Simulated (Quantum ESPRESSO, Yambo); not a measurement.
An input for Yambo 5.3.0 (MgF2 (1T monolayer)):

```
HF_and_locXC
gw0
dyson
ppa
em1d
rim_cut
rim_w
RandQpts= 3000000
RandGvec= 100 RL
CUTGeo= "slab z"
RandGvecW= 9 RL
EXXRLvcs= 76 Ry
VXCRLvcs= 304 Ry
Chimod= "HARTREE"
% BndsRnXp
 1 | 65 |
%
NGsBlkXp= 8 Ry
% LongDrXp
 1 | 1 | 0 |
%
% GbndRnge
 1 | 65 |
%
DysSolver= "n"
ExtendOut
PPAPntXp= 27.21138 eV
% QPkrange
 1 | 12 | 7 | 17 |
%
GfnQPdb= "E < ./gw1/ndb.QP"
```

```sh
OMP_NUM_THREADS=1 mpirun -n 4 yambo -F gw2.in -J gw2,gw1_W -C gw2 > gw2.log
```

The stored states that it reads are on a 9×9×1 mesh. The cell holds 3 atoms: 1 Mg and 2 F. Cell: a = 3.072 Å, b = 3.072 Å, c = 14.000 Å, α = 90.0°, β = 90.0°, γ = 120.0°. Vacuum lies along c.

**Question.** Estimate wall time and host memory on 4 MPI ranks of Arm Neoverse V2, shared host.

It took 13 min; on shared hardware allow 6.3 min to 25 min. Peak host memory was 3.1 GiB.

The screening grows as filled bands × empty bands × pairs of k points, times the square of the screening basis for the matrix.

[Paths, hosts, dates, memory and timing lines, banners, echoed tables and standing remarks are left out of the program output.]

[Logs are printed without paths, hosts, clocks, repeated set-up lines and the standing remarks that a program may print on its own settings, such as how far it seeks lower states.]

[Runs of the session that timed out or met a known fault of the program may be left out.]

[Hosts, paths, dates, database ids (printed as entryN), source tags and the programs' standing remarks are cut or masked in the printed files.]

[This study's Quantum ESPRESSO runs used version 7.5.]
